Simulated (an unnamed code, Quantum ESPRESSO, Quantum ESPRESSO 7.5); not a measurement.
## 2H-CrSe2, 1 layer in a field-effect set-up

Wanted: induced charge and band edges of 2H-CrSe2, 1 layer beside a charged plate.

Method: plane-wave DFT, PBE, GBRV ultrasoft pseudopotentials (geometry by the unnamed code with PAW datasets; geometry under PBE), in Quantum ESPRESSO 7.5.

**1. Starting point**

The cell holds 3 atoms: 2 Se and 1 Cr. Cell: a = 3.210 Å, b = 3.210 Å, c = 25.269 Å, α = 90.0°, β = 90.0°, γ = 120.0°. It derives from CrSe2. Vacuum lies along c.

Coordinates:

```cif
data_structure
_symmetry_space_group_name_H-M 'P 1'
_symmetry_Int_Tables_number 1
_cell_length_a 3.2100
_cell_length_b 3.2100
_cell_length_c 25.2687
_cell_angle_alpha 90.000
_cell_angle_beta 90.000
_cell_angle_gamma 120.000
_cell_volume 225.49
loop_
_atom_site_label
_atom_site_type_symbol
_atom_site_fract_x
_atom_site_fract_y
_atom_site_fract_z
_atom_site_occupancy
Se1 Se 0.33333 0.66667 0.43532 1
Cr2 Cr 0.00000 0.00000 0.50000 1
Se3 Se 0.33333 0.66667 0.56468 1
```

This sheet is a model structure: its symmetry is held, and its stability is not tested here.

This run has no spin polarisation, although Cr can carry a moment. A spin-polarised state was not tried and may lie lower.

**2. Relaxation with the unnamed code**

A relaxation in the unnamed code fixes the structure of this slab for the runs on it.

File input.yaml:

```yaml
crystal:
  lattice:
    - [3.21, 0.0, 0.0]
    - [-1.605, 2.7799415461, 0.0]
    - [0.0, 0.0, 25.2687251337]
  atoms:
    - { symbol: Se, position: [0.3333333333, 0.6666666667, 0.4353207351] }
    - { symbol: Cr, position: [0.0, 0.0, 0.5] }
    - { symbol: Se, position: [0.3333333333, 0.6666666667, 0.5646792649] }
kpoints:
  mp_grid: { grid: [12, 12, 1] }
hamiltonian:
  xc: pbe
scf:
  occupations: { method: fermi_dirac, width: 0.05 }
  convergence: { dr2_threshold: 1.0e-08 }
efield:
  axis: 3
  dipole_correction: true
  ramp_position: 0.97
  ramp_width: 0.04
relax:
  f_tol: 0.01
  cell: { fix: [c, alpha, beta] }
output:
  write_potential: true
  write_density: true
  volumetric_format: npy
```

Launch:

```sh
dft run input.yaml --threads 4 --pin off --max-ram 8192MiB --backend cpu --events-out ev --progress --plain --runs-dir out
```

Numbers of over 12 decimals in the logs are rounded to 6 here.

The log of the run:

```text
Warning: relax.cell: scf.convergence.dr2_threshold = 1e-8 eV is looser than the 3e-10 eV advised for a relaxation that steers and ends on the stress (1e-10 eV for each atom of the cell: 3). What an SCF threshold leaves in a stress goes as its square root, and in the free energy as the threshold itself, and one threshold admits the most on a small cell: [figures from the program's tests cut] Set scf.convergence.dr2_threshold to 3e-10 eV or tighter. The threshold is an SCF's pass mark: one that does not reach it within its budget of iterations ends unconverged, or closes short of it on a stop that the run arms, and scf.convergence.dr2_threshold's page says what that costs each kind of run
Engine: dft, aarch64-unknown-linux-gnu
Pseudopotentials: kind: paw
Pseudopotential: Se, paw, valence charge 16, recommended cutoff 420 eV (normal), Se.paw
Pseudopotential: Cr, paw, valence charge 14, recommended cutoff 420 eV (normal), Cr.paw
Functional definition: PBE
  parameter kappa = 0.804
  parameter beta = 0.066725
  exchange = pbe_x(kappa = kappa, mu = beta*pi^2/3)
  correlation = pbe_c(beta = beta)
Crystal: 3 atoms, lattice volume = 225.488 Å³
Basis set: ecut = 420 eV, 4477 PW (Γ), exchange–correlation on 48×48×360 points (8 copies of the dense FFT grid, shifted against one another)
Bands: 28, of which v1, the nominal top of the filled ones, is band 23 counted from 1 (22 counted from 0)
Symmetry: 6 space group operations
k-points: 19 of 144 (time reversal used)
Non-local potential: Se, projectors of the file, l = 0: 2, l = 1: 2, l = 2: 3, l = 3: 1
Non-local potential: Cr, projectors of the file, l = 0: 3, l = 1: 2, l = 2: 3, l = 3: 1
PAW form: soft (Blöchl's): semilocal exchange-correlation on the pseudo side does not see the compensation charge
PAW one-centre angular grid: Se, 590 points (default); XC on 64 Gauss nodes
PAW one-centre angular grid: Cr, 590 points (default); XC on 64 Gauss nodes
Initial density: superposition of atomic densities (neutral atoms: chi_scale 0, normalization atom), corrected by the library's trained network
Initial wavefunctions: pseudopotential atomic-orbital guess
Functional: x = pbe(κ = 0.804, μ = 0.219515), c = pbe(β = 0.066725)
SCF iter   1: F=—  HF=-14317.288556 eV  |F-HF|=—  |Δ(HF+E_count)|=         —  Δρ=2.96e-3  dr2=2.28e-2  ethr=1.77e-3  p=-0.000 e·Å  D=-8.04e-6 V/Å  ΔV_dip=0.00 eV  dr2_dipole=7.76e-8  V_vac-E_F(+/−)=4.53/4.53 eV  ⟨swp⟩=8.7  Hψ=2512  notcnv=0
efield: sawtooth ramp at fractional position 0.9700 (set: `efield.ramp_position`, or a place that a band, a saddle search or an elastic batch's reference lends), width 0.0400; the density the first Hamiltonian is built on has a dipole p = -0.000 e·Å; the dipole correction subtracts the counter field D = -8.04e-6 V/Å, which shifts the + side's vacuum level by +0.00 eV against the − side's; the planar-averaged density in the ramp window peaks in size at 1.3e-5 e/Å³
preconditioner: auto → none  [insulator: Δε(μ)=0.798 eV  Ē_g=7.410 eV  σ=0.050 eV  W_gap=1.00  n_scr=16 (ndim 8)  ℏωp=10.5 eV  f_vac=0.725  D(μ)=0.00/eV (n_scr^D=0)  ε∞_Penn≈3.0]
SCF iter   2: F=—  HF=-14317.332595 eV  |F-HF|=—  |Δ(HF+E_count)|=   4.40e-2  Δρ=1.26e-2  dr2=6.38e-1  ethr=4.95e-5  p=-0.000 e·Å  D=-1.84e-4 V/Å  ΔV_dip=0.00 eV  dr2_dipole=3.75e-6  V_vac-E_F(+/−)=5.06/5.06 eV  ⟨swp⟩=3.1  Hψ=1197  notcnv=0  defer=2
SCF iter   3: F=—  HF=-14317.289736 eV  |F-HF|=—  |Δ(HF+E_count)|=   4.29e-2  Δρ=2.15e-3  dr2=1.23e-2  ethr=4.95e-5  p=0.000 e·Å  D=1.53e-5 V/Å  ΔV_dip=-0.00 eV  dr2_dipole=6.20e-8  V_vac-E_F(+/−)=4.66/4.66 eV  ⟨swp⟩=2.5  Hψ=860  notcnv=0  defer=2
SCF iter   4: F=—  HF=-14317.290007 eV  |F-HF|=—  |Δ(HF+E_count)|=   2.71e-4  Δρ=3.89e-4  dr2=4.64e-4  ethr=2.67e-5  p=0.000 e·Å  D=2.75e-7 V/Å  ΔV_dip=-0.00 eV  dr2_dipole=7.54e-9  V_vac-E_F(+/−)=4.72/4.72 eV  ⟨swp⟩=2.1  Hψ=788  notcnv=0  defer=2
SCF iter   5: F=—  HF=-14317.290138 eV  |F-HF|=—  |Δ(HF+E_count)|=   1.32e-4  Δρ=1.76e-4  dr2=5.94e-5  ethr=1.01e-6  p=-0.000 e·Å  D=-3.07e-5 V/Å  ΔV_dip=0.00 eV  dr2_dipole=7.11e-8  V_vac-E_F(+/−)=4.75/4.75 eV  ⟨swp⟩=2.7  Hψ=789  notcnv=0  defer=2
SCF iter   6: F=—  HF=-14317.290194 eV  |F-HF|=—  |Δ(HF+E_count)|=   5.59e-5  Δρ=4.83e-5  dr2=3.74e-5  ethr=1.29e-7  p=0.000 e·Å  D=2.50e-4 V/Å  ΔV_dip=-0.01 eV  dr2_dipole=7.50e-6  V_vac-E_F(+/−)=4.76/4.76 eV  ⟨swp⟩=2.3  Hψ=741  notcnv=0  defer=2
SCF iter   7: F=—  HF=-14317.290188 eV  |F-HF|=—  |Δ(HF+E_count)|=   6.51e-6  Δρ=4.30e-5  dr2=2.48e-5  ethr=8.14e-8  p=-0.000 e·Å  D=-2.06e-4 V/Å  ΔV_dip=0.01 eV  dr2_dipole=4.71e-6  V_vac-E_F(+/−)=4.76/4.76 eV  ⟨swp⟩=2.0  Hψ=611  notcnv=0  defer=2
SCF iter   8: F=—  HF=-14317.290187 eV  |F-HF|=—  |Δ(HF+E_count)|=   7.23e-7  Δρ=2.16e-5  dr2=5.30e-6  ethr=5.40e-8  p=-0.000 e·Å  D=-9.88e-5 V/Å  ΔV_dip=0.00 eV  dr2_dipole=9.88e-7  V_vac-E_F(+/−)=4.76/4.76 eV  ⟨swp⟩=1.0  Hψ=530  notcnv=0  defer=2
SCF iter   9: F=—  HF=-14317.290135 eV  |F-HF|=—  |Δ(HF+E_count)|=   5.18e-5  Δρ=5.85e-6  dr2=3.41e-7  ethr=1.15e-8  p=-0.000 e·Å  D=-2.17e-5 V/Å  ΔV_dip=0.00 eV  dr2_dipole=5.63e-8  V_vac-E_F(+/−)=4.76/4.76 eV  ⟨swp⟩=2.0  Hψ=585  notcnv=0  defer=2
SCF iter  10: F=-14317.290135 eV  HF=-14317.290135 eV  |F-HF|=3.35e-9  |Δ(HF+E_count)|=   1.83e-8  Δρ=7.91e-7  dr2=6.29e-9  ethr=2.17e-11  p=-0.000 e·Å  D=-5.67e-6 V/Å  ΔV_dip=0.00 eV  dr2_dipole=1.03e-9  V_vac-E_F(+/−)=4.76/4.76 eV  ⟨swp⟩=8.5  Hψ=3570  notcnv=0
SCF 1 converged in 10 iterations: F = -14317.290135 eV  dr2 = 6.29e-9
  greatest PAW one-centre occupation: 1.000 electrons in one spin orbital (limit 2), on the Cr atom at site 1 (counted from 0), in its partial waves of l = 0
relax step   1: F+E_penalty+E_count = -14317.29013532 eV  Δ(F+E_penalty+E_count) = +0.000e0 eV  max|allowed force component| = 8.844e-1 eV/Å  Δτ_max = 0.0000 Å  P = -1.064 GPa  Ω = 225.488 Å³  fix = [c, alpha, beta]  reactions: c -2.054 GPa  (10 SCF iters, accepted)
Crystal: 3 atoms, lattice volume = 230.954 Å³
Basis set: ecut = 420 eV, 4609 PW (Γ), exchange–correlation on 48×48×360 points (8 copies of the dense FFT grid, shifted against one another)
Initial density: handed on by an earlier stage of this run
Initial wavefunctions: those handed on with the density
iter 1 solved again at ethr=2.70e-4 eV; its pass at ethr=3.10e-3 eV (dr2=1.24e-1 eV) is discarded
SCF iter   1: F=—  HF=-14317.335309 eV  |F-HF|=—  |Δ(HF+E_count)|=         —  Δρ=6.68e-3  dr2=1.25e-1  ethr=2.70e-4  p=0.000 e·Å  D=1.01e-5 V/Å  ΔV_dip=-0.00 eV  dr2_dipole=1.89e-11  V_vac-E_F(+/−)=5.03/5.03 eV  ⟨swp⟩=2.0  Hψ=2944  notcnv=0
[...]
SCF iter   9: F=—  HF=-14317.348135 eV  |F-HF|=—  |Δ(HF+E_count)|=   1.95e-7  Δρ=2.89e-6  dr2=9.90e-8  ethr=2.66e-9  p=-0.000 e·Å  D=-1.26e-5 V/Å  ΔV_dip=0.00 eV  dr2_dipole=1.94e-8  V_vac-E_F(+/−)=4.88/4.88 eV  ⟨swp⟩=2.0  Hψ=581  notcnv=0  defer=2
SCF iter  10: F=-14317.348135 eV  HF=-14317.348135 eV  |F-HF|=9.84e-10  |Δ(HF+E_count)|=   8.23e-9  Δρ=4.03e-7  dr2=9.90e-10  ethr=2.17e-11  p=0.000 e·Å  D=9.50e-8 V/Å  ΔV_dip=-0.00 eV  dr2_dipole=2.03e-10  V_vac-E_F(+/−)=4.88/4.88 eV  ⟨swp⟩=8.2  Hψ=3342  notcnv=0
SCF 3 converged in 10 iterations: F = -14317.348135 eV  dr2 = 9.90e-10
relax step   3: F+E_penalty+E_count = -14317.34813514 eV  Δ(F+E_penalty+E_count) = -2.655e-2 eV  max|allowed force component| = 6.637e-2 eV/Å  Δτ_max = 0.0461 Å  P = -0.140 GPa  Ω = 226.294 Å³  energy of the carried Pulay correction = -2.980e-5 eV  fix = [c, alpha, beta]  reactions: c -0.148 GPa  (10 SCF iters, accepted)
[...]
relax step   4: F+E_penalty+E_count = -14317.34867206 eV  Δ(F+E_penalty+E_count) = -5.369e-4 eV  max|allowed force component| = 1.259e-2 eV/Å  Δτ_max = 0.0023 Å  P = -0.031 GPa  Ω = 225.662 Å³  energy of the carried Pulay correction = -6.419e-6 eV  fix = [c, alpha, beta]  reactions: c -0.029 GPa  (9 SCF iters, accepted)
[...]
relax step   5: F+E_penalty+E_count = -14317.34870604 eV  Δ(F+E_penalty+E_count) = -3.398e-5 eV  max|allowed force component| = 1.229e-4 eV/Å  Δτ_max = 0.0004 Å  P = -0.000 GPa  Ω = 225.449 Å³  energy of the carried Pulay correction = +1.455e-6 eV  fix = [c, alpha, beta]  reactions: c -0.001 GPa  (7 SCF iters, accepted)
Initial wavefunctions: pseudopotential atomic-orbital guess (no wavefunctions were taken with the density)
iter 1 solved again at ethr=1.79e-6 eV; its pass at ethr=3.10e-3 eV (dr2=8.22e-4 eV) is discarded
SCF iter   1: F=—  HF=-14317.348741 eV  |F-HF|=—  |Δ(HF+E_count)|=         —  Δρ=1.92e-6  dr2=9.25e-9  ethr=1.79e-6  p=0.000 e·Å  D=1.99e-6 V/Å  ΔV_dip=-0.00 eV  dr2_dipole=4.11e-12  V_vac-E_F(+/−)=4.88/4.88 eV  ⟨swp⟩=3.2  Hψ=3941  notcnv=0
efield: sawtooth ramp at fractional position 0.9700 (set: `efield.ramp_position`, or a place that a band, a saddle search or an elastic batch's reference lends), width 0.0400; the density the first Hamiltonian is built on has a dipole p = 0.000 e·Å; the dipole correction subtracts the counter field D = 1.99e-6 V/Å, which shifts the + side's vacuum level by -0.00 eV against the − side's; the planar-averaged density in the ramp window peaks in size at 3.5e-6 e/Å³
eigensolver tolerance schedule: the retry pair's looser diagonalisation over-reported the residual by 88914.88 of it (diagonalisation noise at an unbounded share of the residual, at the tolerance the schedule requests for it); recorded, not acted on — ethr = c·dr2/N_el stays at c = 1.0e-1
SCF iter   2: F=—  HF=-14317.348705 eV  |F-HF|=—  |Δ(HF+E_count)|=   3.61e-5  Δρ=5.97e-6  dr2=1.66e-7  ethr=2.01e-11  p=0.000 e·Å  D=7.04e-7 V/Å  ΔV_dip=-0.00 eV  dr2_dipole=1.25e-10  V_vac-E_F(+/−)=4.88/4.88 eV  ⟨swp⟩=15.3  Hψ=5068  notcnv=0
SCF iter   3: F=—  HF=-14317.348705 eV  |F-HF|=—  |Δ(HF+E_count)|=   1.14e-8  Δρ=3.08e-6  dr2=2.60e-8  ethr=2.01e-11  p=0.000 e·Å  D=2.25e-6 V/Å  ΔV_dip=-0.00 eV  dr2_dipole=1.93e-11  V_vac-E_F(+/−)=4.88/4.88 eV  ⟨swp⟩=2.0  Hψ=762  notcnv=0
SCF iter   4: F=-14317.348705 eV  HF=-14317.348705 eV  |F-HF|=9.28e-10  |Δ(HF+E_count)|=   2.46e-9  Δρ=6.81e-7  dr2=1.12e-9  ethr=2.01e-11  p=0.000 e·Å  D=1.78e-6 V/Å  ΔV_dip=-0.00 eV  dr2_dipole=5.99e-14  V_vac-E_F(+/−)=4.88/4.88 eV  ⟨swp⟩=7.0  Hψ=2970  notcnv=0
SCF 6 converged in 4 iterations: F = -14317.348705 eV  dr2 = 1.12e-9
relax step   6: F+E_penalty+E_count = -14317.34870524 eV  Δ(F+E_penalty+E_count) = +8.000e-7 eV  max|allowed force component| = 1.207e-4 eV/Å  Δτ_max = 0.0000 Å  P = +0.000 GPa  Ω = 225.449 Å³  fix = [c, alpha, beta]  reactions: c +0.000 GPa  stress off target by 3.15e-4 GPa on what of the cell is left free  SCF on the basis re-selected at this cell (its energy is not comparable with the rows above)  (4 SCF iters)
basis re-selected at this cell: Δ(F+E_penalty+E_count) = +8.000e-7 eV, ΔP = +0.001 GPa vs the last step (what re-selecting the basis moved, of the pressure what is left beyond the Pulay correction that the steps carried, after the strain that the cell walked since its last selection, with what the two solves' SCF thresholds leave and, on support functions, any second-order correction that the steps lacked; it is no m [...]
WARN: The output density's exchange-correlation potential varies sharply where the density is thin. Do not read a vacuum level from v_tot or v_xc, or from such a field of the output density. On a cell that repeats whose density bears no net charge and no dipole along the vacuum's axis use v_es (v_loc + v_h of the components); under efield.dipole_correction with no amplitude use v_es + v_field, which holds any externa [...]
SCF converged after 4 iterations
Free energy (F): -14317.348705 eV
Harris-Foulkes:  -14317.348705 eV  (|F-HF|=9.28e-10)
Internal energy: -14317.348680 eV  (E = F + TS)
E sigma→0 (E₀):  -14317.348693 eV
Entropy (-TS):   -0.000025 eV (-0.008 meV/atom)
Fermi energy:    -0.742465 eV
Dipole field:    D = 0.000001 V/Å  (p = 0.000002 e·Å, saw-weighted, corrected)
Work function:   Φ+ = 4.8790 eV   Φ− = 4.8790 eV
Levels:          The Fermi level and band energies are counted from a zero that moves with the ramp; work functions are not
--- Per-component energies (eV) ---
  E_band       = -1489.883538
  E_kinetic    = 581.387176
  E_local      = -65070.528820  (includes V_loc(G=0)·N_el)
  E_nonlocal   = -1111.687637
  E_hartree    = 32144.465079
  E_xc         = -348.688827
  E_vxc        = -375.340442  (∫ρ·V_xc dr)
  E_paw        = -5018.205681  (= ΣΔE_a)
  E_vpaw       = 197.357439  (= ΣTr[D̂ρ^β])
  E_aug_tail   = -0.000781  (compensation charges beyond the density's cutoff)
  E_efield     = 0.000000  (sawtooth field / dipole correction)
  E_vefield    = -0.000017  (∫n·V_field dr)
  E_ewald      = 24505.910811
  E_smearing   = -0.000025  (= −TS)
  E_closure    = 0.000000  (closes the sum)
  Σ components = -14317.348705   (vs F -14317.348705, Δ=0.00e0)
--- Forces (eV/Å), atoms counted from 1 ---
  atom   1  Se     0.00000000     0.00000000     0.00012085
  atom   2  Cr     0.00000000    -0.00000000    -0.00003651
  atom   3  Se     0.00000000     0.00000000    -0.00008403
  max |Σ_I F_I| component: 3.09e-7 eV/Å
--- Stress (GPa, compression-positive) ---
        0.000315       0.000000      -0.000000
        0.000000       0.000315      -0.000000
       -0.000000      -0.000000       0.000022
  P = ⅓ Tr σ = 0.0002 GPa (0.002 kbar)
--- Band table (eV; the first three rows and the last of 19) ---
  k-point 0: bands = [... 19 lower, -2.7610, -1.9989, -1.9989, -1.3030, 1.7000, 1.7000, 1.8314, 1.8314, ... 1 higher]
  k-point 1: bands = [... 19 lower, -2.7061, -2.1176, -1.9971, -1.3228, 1.2853, 1.3472, 1.6464, 1.7444, ... 1 higher]
  k-point 2: bands = [... 19 lower, -2.5519, -2.4145, -2.1529, -1.4280, 0.5978, 0.7191, 1.2016, 1.8400, ... 1 higher]
  k-point 18: bands = [... 19 lower, -4.5287, -4.4523, -2.7530, -1.1230, -0.3640, 0.6079, 0.7074, 2.0913, ... 1 higher]
--- Relaxed structure (5 steps of the walk, 5 accepted, 1 SCFs on fresh bases) ---
  F+E_penalty+E_count = -14317.34870524 eV   max|allowed force component| = 1.207e-4 eV/Å   (the final SCF, on the basis selected at the relaxed cell)
  cell:  # Å, volume = 225.4490 Å³
    - [3.209720, 0.0, 0]
    - [-1.604860, 2.779699, 0]
    - [0, 0, 25.2687251337]
  atoms:
    - { symbol: Se, position: [0.333333, 0.666667, 0.437852] }
    - { symbol: Cr, position: [0, -2.8783559898885975e-17, 0.500000] }
    - { symbol: Se, position: [0.333333, 0.666667, 0.562148] }
```

The job ended after 15 s (4 threads of Arm Neoverse V2, shared host; peak memory 0.56 GiB; 56 s of CPU time).

Step by step:

```csv
step,energy less that of the first step (eV),largest force component (eV/Å),pressure (GPa),volume (Å³)
1,0.0000,0.8844,-1.06,225.49
2,-0.0315,0.5204,0.19,230.95
3,-0.0580,0.0664,-0.14,226.29
4,-0.0585,0.0126,-0.03,225.66
5,-0.0586,0.0001,0.00,225.45
6*,-0.0586,0.0001,0.00,225.45
```

Relaxation steps marked * repeat the geometry before them on a plane-wave basis chosen anew for their cell, so energy and pressure can jump there.

```csv
cell as run,before,after,change
a (Å),3.210,3.210,-0.0 %
b (Å),3.210,3.210,-0.0 %
```

The atoms that moved most (Å, along periodic axes as changes of fractional coordinates times the final cell, across vacuum about the mean position):

| atom | dx | dy | dz | length |
| --- | --- | --- | --- | --- |
| Se3 | 0.000 | 0.000 | -0.064 | 0.064 |
| Se1 | 0.000 | 0.000 | 0.064 | 0.064 |

The relaxed structure:

```xyz
3
Lattice="3.2097 0.0000 0.0000 -1.6049 2.7797 0.0000 0.0000 0.0000 25.2687" Properties=species:S:1:pos:R:3
Se    0.0000    1.8531   11.0640
Cr    0.0000    0.0000   12.6344
Se    0.0000    1.8531   14.2048
```

Numbers from this step:

- free energy: -14317.3487 eV
- Fermi energy: -0.7425 eV
- gap by band count: 0.7590 eV
- symmetry operations: 6
- dipole along the normal: 1.84e-6 e·Å
- vacuum level at the upper face over a Fermi level inside the gap: 4.879 eV
- vacuum level at the lower face over a Fermi level inside the gap: 4.879 eV

[end of part 1 of 7]

[Logs are printed without paths, hosts, clocks, repeated set-up lines and the standing remarks that a program may print on its own settings, such as how far it seeks lower states.]

[Hosts, paths, dates, database ids (printed as entryN), source tags and the programs' standing remarks are cut or masked in the printed files.]

[Maps of the electrostatic potential energy from the unnamed code leave out the sawtooth potential of an applied field or a dipole correction, so their vacuum need not be flat; planar profiles and work functions include it.]
